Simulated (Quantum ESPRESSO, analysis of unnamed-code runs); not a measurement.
## Si (Fd-3m):O_i (0), modes by finite differences (Quantum ESPRESSO)

Aim: the highest vibrational modes at O_i in Si (Fd-3m), charge 0, from forces under small displacements. Model: a cell of 64 host atoms with 1 O put in.

Method: Quantum ESPRESSO plane-wave DFT, LDA, GBRV 1.5 LDA potentials; relaxation and finite-displacement force constants of a defect supercell, in Quantum ESPRESSO 7.5.

**1. Starting point**

The cell holds 65 atoms: 64 Si and 1 O. Its edges and angles: a = 10.801 Å, b = 10.801 Å, c = 10.801 Å, α = 90.0°, β = 90.0°, γ = 90.0°. It derives from Si. Nearest the centre at fractional (0.438, 0.438, 0.562): O65 at 0.43 Å, Si57 at 1.18 Å, Si16 at 1.18 Å, Si61 at 2.93 Å, Si12 at 2.94 Å, Si27 at 2.95 Å, Si42 at 2.95 Å, Si38 at 2.95 Å.

The host's cell was relaxed beforehand at this level; the supercell's shortest repeat is 10.8 Å, and it is sampled at the zone centre.

**2. Relaxation**

Harmonic modes want a structure without forces; the start is slightly displaced and has no symmetry.

pw.in

```
&CONTROL
  calculation = 'relax'
  prefix = 'pwscf'
  outdir = './tmp'
  pseudo_dir = './pseudo'
  tprnfor = .true.
  disk_io = 'low'
  nstep = 90
  forc_conv_thr = 0.00047
  etot_conv_thr = 0.0001
/
&SYSTEM
  ibrav = 0
  nat = 65
  ntyp = 2
  ecutwfc = 45
  ecutrho = 360
  nbnd = 139
  occupations = 'smearing'
  smearing = 'fd'
  degauss = 0.00073499
  nosym = .true.
/
&ELECTRONS
  conv_thr = 6d-08
  electron_maxstep = 100
  mixing_beta = 0.5
/
&IONS
  ion_dynamics = 'bfgs'
/
ATOMIC_SPECIES
Si    28.0850 si_lda_v1.uspp.F.UPF
O     15.9990 o_lda_v1.2.uspp.F.UPF
CELL_PARAMETERS angstrom
  10.8007774905    0.0000000000    0.0000000000
   0.0000000000   10.8007774905    0.0000000000
   0.0000000000    0.0000000000   10.8007774905
ATOMIC_POSITIONS crystal
Si     0.0000017084    0.0004148945   -0.0003807196
Si    -0.0012368441    0.2493685583    0.2486228123
Si     0.2500835268    0.0018612761    0.2493164290
Si     0.2491382913    0.2506802872    0.0004956407
Si     0.1251463981    0.1237077763    0.1249593754
Si     0.1259656294    0.3731331697    0.3743644683
Si     0.3723596029    0.1232091043    0.3724422188
Si     0.3746735080    0.3732397844    0.1253767289
Si     0.0002176942   -0.0002596076    0.4965047520
Si    -0.0007481307    0.2499326424    0.7501573623
Si     0.2478749644   -0.0006634985    0.7486410436
Si     0.2488766958    0.2514733642    0.4988785048
Si     0.1249548342    0.1262282308    0.6241895022
Si     0.1248448696    0.3751534114    0.8750885794
Si     0.3732986561    0.1251057427    0.8768871189
Si     0.3728513426    0.3761935011    0.6251657575
Si    -0.0008908670    0.5027781563    0.0010586178
Si    -0.0016655591    0.7501034873    0.2508009001
Si     0.2497378215    0.5009484182    0.2499076215
Si     0.2509266660    0.7519978042   -0.0009383522
Si     0.1252821166    0.6243565636    0.1251767490
Si     0.1233512374    0.8741954724    0.3747275252
Si     0.3762481933    0.6265904716    0.3731618993
Si     0.3738964095    0.8758984123    0.1222329495
Si    -0.0006432452    0.4998648890    0.5017457285
Si     0.0009574365    0.7495455696    0.7494881259
Si     0.2496525314    0.5021158607    0.7494055637
Si     0.2495782520    0.7504896718    0.4998322753
Si     0.1247260139    0.6234527959    0.6249839991
Si     0.1243839593    0.8766195053    0.8759070021
Si     0.3749664696    0.6259282402    0.8745279929
Si     0.3764611814    0.8749925012    0.6258101949
Si     0.4982072218    0.0004814654   -0.0023445592
Si     0.4971733577    0.2495771459    0.2487501905
Si     0.7502278347    0.0031174931    0.2488449121
Si     0.7491334741    0.2502852627    0.0006846914
Si     0.6247550092    0.1247140062    0.1259755728
Si     0.6257220420    0.3735644425    0.3748900339
Si     0.8750490060    0.1235355435    0.3753608617
Si     0.8738084796    0.3763499955    0.1252676834
Si     0.5001240279   -0.0008208136    0.4998352760
Si     0.4972255521    0.2484287139    0.7505039079
Si     0.7470438697    0.0011757605    0.7475750406
Si     0.7510509500    0.2488257831    0.5010818542
Si     0.6251818636    0.1228656607    0.6267348039
Si     0.6270022269    0.3749086109    0.8746195881
Si     0.8747779785    0.1236457193    0.8765257051
Si     0.8742460377    0.3749289073    0.6238982788
Si     0.4991305166    0.4982255095    0.0017458039
Si     0.4997860049    0.7513414612    0.2500185051
Si     0.7490356201    0.4995463031    0.2492219573
Si     0.7500110535    0.7494788336   -0.0004165280
Si     0.6230854508    0.6238794613    0.1272971368
Si     0.6240677988    0.8735360862    0.3754684751
Si     0.8769544040    0.6229806672    0.3747104072
Si     0.8741222124    0.8725543157    0.1260206581
Si     0.4999674413    0.5000992176    0.4989551982
Si     0.5006315992    0.7492510298    0.7498015376
Si     0.7484608597    0.4983110900    0.7518547718
Si     0.7492957386    0.7504050824    0.4999530722
Si     0.6243873424    0.6242945494    0.6258750517
Si     0.6245807696    0.8747896767    0.8750308611
Si     0.8766339217    0.6259450861    0.8755313510
Si     0.8742173183    0.8730807372    0.6263186966
O      0.4664521911    0.4096945857    0.5632525623
K_POINTS gamma
```

On the command line:

```console
$ OMP_NUM_THREADS=1 mpirun -n 4 pw.x -in pw.in > pw.out
```

Output:

```text
[shortened: banners, details of potentials and solvers, and blank lines are left out]
     gamma-point specific algorithms are used
     bravais-lattice index     =            0
     lattice parameter (alat)  =      20.4105  a.u.
     unit-cell volume          =    8502.7940 (a.u.)^3
     number of atoms/cell      =           65
     number of atomic types    =            2
     number of electrons       =       262.00
     number of Kohn-Sham states=          139
     kinetic-energy cutoff     =      45.0000  Ry
     charge density cutoff     =     360.0000  Ry
     scf convergence threshold =      6.0E-08
     mixing beta               =       0.5000
     number of iterations used =            8  plain     mixing
     energy convergence thresh.=      1.0E-04
     force convergence thresh. =      4.7E-04
     Exchange-correlation= SLA  PZ   NOGX NOGC
                           (   1   1   0   0   0   0   0)
     nstep                     =           90
     crystal axes: (cart. coord. in units of alat)
               a(1) = (   1.000000   0.000000   0.000000 )
               a(2) = (   0.000000   1.000000   0.000000 )
               a(3) = (   0.000000   0.000000   1.000000 )
     PseudoPot. # 1 for Si read from file:
     si_lda_v1.uspp.F.UPF
     Pseudo is Ultrasoft + core correction, Zval =  4.0
[...]
PseudoPot. # 2 for O  read from file:
     o_lda_v1.2.uspp.F.UPF
     Pseudo is Ultrasoft + core correction, Zval =  6.0
[...]
atomic species   valence    mass     pseudopotential
     Si                4.00    28.08500     Si( 1.00)
     O                 6.00    15.99900     O ( 1.00)
     No symmetry found
     site n.     atom                  positions (alat units)
         1        Si     tau(   1) = (   0.0000017   0.0004149  -0.0003807  )
         2        Si     tau(   2) = (  -0.0012368   0.2493686   0.2486228  )
         3        Si     tau(   3) = (   0.2500835   0.0018613   0.2493164  )
         4        Si     tau(   4) = (   0.2491383   0.2506803   0.0004956  )
[...]
number of k points=     1  Fermi-Dirac smearing, width (Ry)=  0.0007
                       cart. coord. in units 2pi/alat
        k(    1) = (   0.0000000   0.0000000   0.0000000), wk =   2.0000000
     Dense  grid:   490422 G-vectors     FFT dimensions: ( 125, 125, 125)
     Smooth grid:   173486 G-vectors     FFT dimensions: (  90,  90,  90)
     starting charge     261.9614, renormalised to     262.0000
     Self-consistent Calculation
     iteration #  1     ecut=    45.00 Ry     beta= 0.50
     total energy              =    -647.10866081 Ry
     estimated scf accuracy    <       2.99752345 Ry
     iteration #  2     ecut=    45.00 Ry     beta= 0.50
     total energy              =    -647.31043824 Ry
     estimated scf accuracy    <       0.52521994 Ry
     iteration #  3     ecut=    45.00 Ry     beta= 0.50
     total energy              =    -647.33965362 Ry
     estimated scf accuracy    <       0.16556408 Ry
[...]
[... 178 further cycles ...]
[...]
estimated scf accuracy    <       0.00000027 Ry
     iteration #  4     ecut=    45.00 Ry     beta= 0.50
     total energy              =    -648.19354867 Ry
     estimated scf accuracy    <       0.00000006 Ry
     iteration #  5     ecut=    45.00 Ry     beta= 0.50
     total energy              =    -648.19354868 Ry
     estimated scf accuracy    <          2.4E-09 Ry
     iteration #  6     ecut=    45.00 Ry     beta= 0.50
     End of self-consistent calculation
          k = 0.0000 0.0000 0.0000 ( 21694 PWs)   bands (ev):
   -14.1357  -5.7958  -5.0349  -4.7495  -4.7492  -4.7225  -4.7217  -4.5298
    -4.3591  -3.7878  -3.7878  -3.7697  -3.7693  -3.7620  -3.7538  -3.7535
    -3.7296  -3.7232  -3.7215  -3.5420  -3.5051  -3.4436  -3.4426  -2.9600
    -2.8577  -1.6364  -1.6346  -1.6243  -1.6191  -1.5873  -1.5405  -1.4908
[...]
the Fermi energy is     6.4796 ev
!    total energy              =    -648.19354868 Ry
     estimated scf accuracy    <          4.2E-10 Ry
     smearing contrib. (-TS)   =      -0.00000000 Ry
     internal energy E=F+TS    =    -648.19354868 Ry
     The total energy is F=E-TS. E is the sum of the following terms:
     one-electron contribution =     134.95814537 Ry
     hartree contribution      =      55.48089706 Ry
     xc contribution           =    -284.45135659 Ry
     ewald contribution        =    -554.18123451 Ry
     convergence has been achieved in   6 iterations
     Forces acting on atoms (cartesian axes, Ry/au):
     atom    1 type  1   force =    -0.00013513   -0.00005657    0.00006863
     atom    2 type  1   force =     0.00004173   -0.00017027    0.00002267
     atom    3 type  1   force =     0.00004855    0.00005088   -0.00005651
     atom    4 type  1   force =     0.00002158   -0.00000901   -0.00003961
[...]
Total force =     0.001850     Total SCF correction =     0.000038
     Energy error            =      6.1E-06 Ry
     Gradient error          =      6.1E-04 Ry/Bohr
     number of scf cycles    =  23
     number of bfgs steps    =  22
     energy             old  =    -648.1935425544 Ry
     energy             new  =    -648.1935486789 Ry
     CASE: energy            _new < energy            _old
     new trust radius        =       0.0017250842 bohr
     new conv_thr            =       0.0000000006 Ry
ATOMIC_POSITIONS (crystal)
Si              -0.0007339977       -0.0002260704        0.0001163970
Si              -0.0020997454        0.2492824203        0.2518693726
Si               0.2523199005        0.0019902358        0.2502569242
Si               0.2478083413        0.2487525078        0.0025107015
[...]
Self-consistent Calculation
     iteration #  1     ecut=    45.00 Ry     beta= 0.50
     total energy              =    -648.19355366 Ry
     estimated scf accuracy    <       0.00000132 Ry
     iteration #  2     ecut=    45.00 Ry     beta= 0.50
     total energy              =    -648.19355364 Ry
     estimated scf accuracy    <       0.00000038 Ry
     iteration #  3     ecut=    45.00 Ry     beta= 0.50
     total energy              =    -648.19355360 Ry
     estimated scf accuracy    <       0.00000031 Ry
     iteration #  4     ecut=    45.00 Ry     beta= 0.50
     total energy              =    -648.19355365 Ry
     estimated scf accuracy    <       0.00000003 Ry
     iteration #  5     ecut=    45.00 Ry     beta= 0.50
     total energy              =    -648.19355366 Ry
     estimated scf accuracy    <          3.2E-09 Ry
     iteration #  6     ecut=    45.00 Ry     beta= 0.50
     End of self-consistent calculation
          k = 0.0000 0.0000 0.0000 ( 21694 PWs)   bands (ev):
   -14.1335  -5.7959  -5.0344  -4.7493  -4.7490  -4.7224  -4.7217  -4.5305
    -4.3589  -3.7877  -3.7877  -3.7695  -3.7690  -3.7620  -3.7537  -3.7535
    -3.7294  -3.7231  -3.7215  -3.5427  -3.5054  -3.4436  -3.4426  -2.9598
    -2.8570  -1.6364  -1.6345  -1.6243  -1.6191  -1.5878  -1.5409  -1.4908
[...]
the Fermi energy is     6.4797 ev
!    total energy              =    -648.19355366 Ry
     estimated scf accuracy    <          2.5E-10 Ry
     smearing contrib. (-TS)   =      -0.00000000 Ry
     internal energy E=F+TS    =    -648.19355366 Ry
     The total energy is F=E-TS. E is the sum of the following terms:
     one-electron contribution =     134.96756398 Ry
     hartree contribution      =      55.47646182 Ry
     xc contribution           =    -284.45109656 Ry
     ewald contribution        =    -554.18648290 Ry
     convergence has been achieved in   6 iterations
     Forces acting on atoms (cartesian axes, Ry/au):
     atom    1 type  1   force =    -0.00003228   -0.00008550    0.00012749
     atom    2 type  1   force =     0.00000316   -0.00014174    0.00003874
     atom    3 type  1   force =    -0.00000245   -0.00001670   -0.00011701
     atom    4 type  1   force =     0.00003673    0.00004180    0.00001639
[...]
Total force =     0.001564     Total SCF correction =     0.000024
     Energy error            =      5.0E-06 Ry
     Gradient error          =      3.3E-04 Ry/Bohr
     bfgs converged in  24 scf cycles and  23 bfgs steps
     (criteria: energy <  1.0E-04 Ry, force <  4.7E-04 Ry/Bohr)
     End of BFGS Geometry Optimization
     Final energy             =    -648.1935536557 Ry
Begin final coordinates
ATOMIC_POSITIONS (crystal)
Si              -0.0007339977       -0.0002260704        0.0001163970
Si              -0.0020997454        0.2492824203        0.2518693726
Si               0.2523199005        0.0019902358        0.2502569242
Si               0.2478083413        0.2487525078        0.0025107015
[...]
End final coordinates
   JOB DONE.
```

The job ended after 20 min (4 MPI ranks of Arm Neoverse V1, shared host; peak memory 3.5 GiB; 80 min of CPU time).

The steps of the relaxation (22 of 24):

```csv
step,energy less that of the first step (eV)
0,0.0000
1,-9.8828
2,-10.3646
3,-10.7659
4,-10.8435
5,-10.9005
7,-11.0034
8,-11.0226
9,-11.0449
10,-11.0611
11,-11.0649
12,-11.0688
13,-11.0728
14,-11.0750
15,-11.0770
16,-11.0783
18,-11.0801
19,-11.0805
20,-11.0807
21,-11.0808
22,-11.0809
23,-11.0810
```

The atoms that moved most (Å):

```csv
atom,dx,dy,dz,length
Si16,-0.190,-0.278,0.232,0.409
Si57,0.263,0.206,-0.224,0.402
Si38,0.126,0.076,-0.149,0.209
Si42,-0.040,-0.124,0.143,0.194
Si51,0.120,0.053,-0.109,0.170
Si15,-0.035,-0.120,0.097,0.158
Si61,0.081,0.111,-0.036,0.142
Si12,-0.092,-0.092,0.033,0.134
```

First to last step the energy falls by 11.081 eV; the largest move, 0.41 Å, is that of Si16 and 1 other atom alike.

**3. Displaced atoms**

Forces at +u and −u give one row of force constants by a central difference; the threshold is tighter, since small differences of forces are read.

5 atoms, the light atom and those nearest to it (Si16, Si38, Si42, Si57 and O65) are moved by ±0.015 Å along x, y and z, one at a time: 30 runs. The first:

pw.in

```
&CONTROL
  calculation = 'scf'
  prefix = 'pwscf'
  outdir = './tmp'
  pseudo_dir = './pseudo'
  tprnfor = .true.
  disk_io = 'low'
/
&SYSTEM
  ibrav = 0
  nat = 65
  ntyp = 2
  ecutwfc = 45
  ecutrho = 360
  nbnd = 139
  occupations = 'smearing'
  smearing = 'fd'
  degauss = 0.00073499
  nosym = .true.
/
&ELECTRONS
  conv_thr = 1d-09
  electron_maxstep = 100
  mixing_beta = 0.5
  startingpot = 'file'
  startingwfc = 'file'
/
ATOMIC_SPECIES
Si    28.0850 si_lda_v1.uspp.F.UPF
O     15.9990 o_lda_v1.2.uspp.F.UPF
CELL_PARAMETERS angstrom
  10.8007774905    0.0000000000    0.0000000000
   0.0000000000   10.8007774905    0.0000000000
   0.0000000000    0.0000000000   10.8007774905
ATOMIC_POSITIONS crystal
Si    -0.0007339977   -0.0002260704    0.0001163970
Si    -0.0020997454    0.2492824203    0.2518693726
[... 13 atom lines left out ...]
Si     0.3566374810    0.3504662363    0.6466795275
[... 6 atom lines left out ...]
Si     0.3732582050    0.6277959981    0.3725641682
[... 3 atom lines left out ...]
Si     0.2463217876    0.5011067295    0.7524684457
[... 29 atom lines left out ...]
Si     0.5242730662    0.5191791732    0.4782441336
[... 3 atom lines left out ...]
Si     0.6318886553    0.6345263928    0.6225316402
[... 3 atom lines left out ...]
O      0.4670062789    0.4085810685    0.5635217557
K_POINTS gamma
```

Output:

```text
[shortened: banners, details of potentials and solvers, and blank lines are left out]
[banner, memory and clock lines left out]
     gamma-point specific algorithms are used
     bravais-lattice index     =            0
     lattice parameter (alat)  =      20.4105  a.u.
     unit-cell volume          =    8502.7940 (a.u.)^3
     number of atoms/cell      =           65
     number of atomic types    =            2
     number of electrons       =       262.00
     number of Kohn-Sham states=          139
     kinetic-energy cutoff     =      45.0000  Ry
     charge density cutoff     =     360.0000  Ry
     scf convergence threshold =      1.0E-09
     mixing beta               =       0.5000
     number of iterations used =            8  plain     mixing
     Exchange-correlation= SLA  PZ   NOGX NOGC
                           (   1   1   0   0   0   0   0)
     crystal axes: (cart. coord. in units of alat)
               a(1) = (   1.000000   0.000000   0.000000 )
[...]
The initial density is read from file :
     ./tmp/pwscf.save/charge-density
     Self-consistent Calculation
     iteration #  1     ecut=    45.00 Ry     beta= 0.50
     total energy              =    -648.19207852 Ry
     estimated scf accuracy    <       0.00335901 Ry
     iteration #  2     ecut=    45.00 Ry     beta= 0.50
[...]
total energy              =    -648.19333961 Ry
     estimated scf accuracy    <          1.9E-09 Ry
     iteration # 11     ecut=    45.00 Ry     beta= 0.50
[...]
k = 0.0000 0.0000 0.0000 ( 21694 PWs)   bands (ev):
   -14.1982  -5.7953  -5.0459  -4.7489  -4.7486  -4.7222  -4.7208  -4.5299
[...]
the Fermi energy is     6.4803 ev
!    total energy              =    -648.19333961 Ry
     estimated scf accuracy    <          4.9E-10 Ry
[...]
convergence has been achieved in  11 iterations
     Forces acting on atoms (cartesian axes, Ry/au):
     atom    1 type  1   force =    -0.00007127   -0.00006545    0.00009641
[...]
Total force =     0.020037     Total SCF correction =     0.000045
```

The job ended after 60 s (4 MPI ranks; peak memory 3.6 GiB).

Force on O65 when it is itself moved (eV/Å):

```csv
move,Fx,Fy,Fz
−x,0.3116,0.2449,-0.2653
+x,-0.2990,-0.2440,0.2587
−y,0.2416,0.2935,-0.2559
+y,-0.2472,-0.3109,0.2704
−z,-0.2600,-0.2680,0.2749
+z,0.2639,0.2582,-0.2705
```

The 30 runs took 30 min together.

**4. The modes**

The force constants among the moved atoms are symmetrised, corrected on the diagonal by the sum over all atoms, weighted by the masses and diagonalised.

Frequencies (cm⁻¹): 119, 180, 186, 245, 257, 346, 349, 388, 391, 392, 395, 480, 480, 602, 1067.

The highest, neighbours within 1.3 cm⁻¹ together:

```csv
mode (cm⁻¹),modes,mostly on,share
1067,1,O65,0.79
602,1,2 Si atoms,0.90
480,2,4 Si atoms,1.00
395,1,4 Si atoms,1.00
391,2,4 Si atoms,0.99
388,1,4 Si atoms,0.99
349,1,4 Si atoms,1.00
346,1,4 Si atoms,1.00
```

With one mass changed (modes that lie mostly on that atom and can be followed):

```csv
atom,new mass (u),mode (cm⁻¹),with the new mass (cm⁻¹),old over new
O65,17.999,1067,1019,1.047
O65,17.999,180,172,1.050
O65,17.999,119,112,1.060
```

**5. Outcome**

* atoms displaced: 5
* highest modes: 1067, 602, 480 (2 modes), 395 cm⁻¹
* highest mode lies on: O65, share 0.79

The highest mode lies at 1067 cm⁻¹, with a share of 0.79 on O65. In the relaxed cell the nearest neighbours of O65 are Si16 at 1.63 Å, Si57 at 1.63 Å and Si42 at 2.86 Å. A mass of 18.00 u on O65 moves the 1067 cm⁻¹ mode to 1019 cm⁻¹, a ratio of 1.047 against 1.061 for the atom alone on a fixed wall. The host's spectrum isn't part of this session; modes inside it are discrete here only because the other atoms are held. The runs told in this session's steps took 50 min of wall time together, on 4 MPI ranks. Limits: harmonic modes at zero temperature, one cell at the zone centre, and LDA's own bond lengths, which move frequencies by a few per cent; hydrogen in a bridge or a short hydrogen bond is strongly anharmonic, and modes on the outer displaced atoms depend on the cut.

[Logs are printed without paths, hosts, clocks, repeated set-up lines and the standing remarks that a program may print on its own settings, such as how far it seeks lower states.]

[Hosts, paths, dates, database ids (printed as entryN), source tags and the programs' standing remarks are cut or masked in the printed files.]
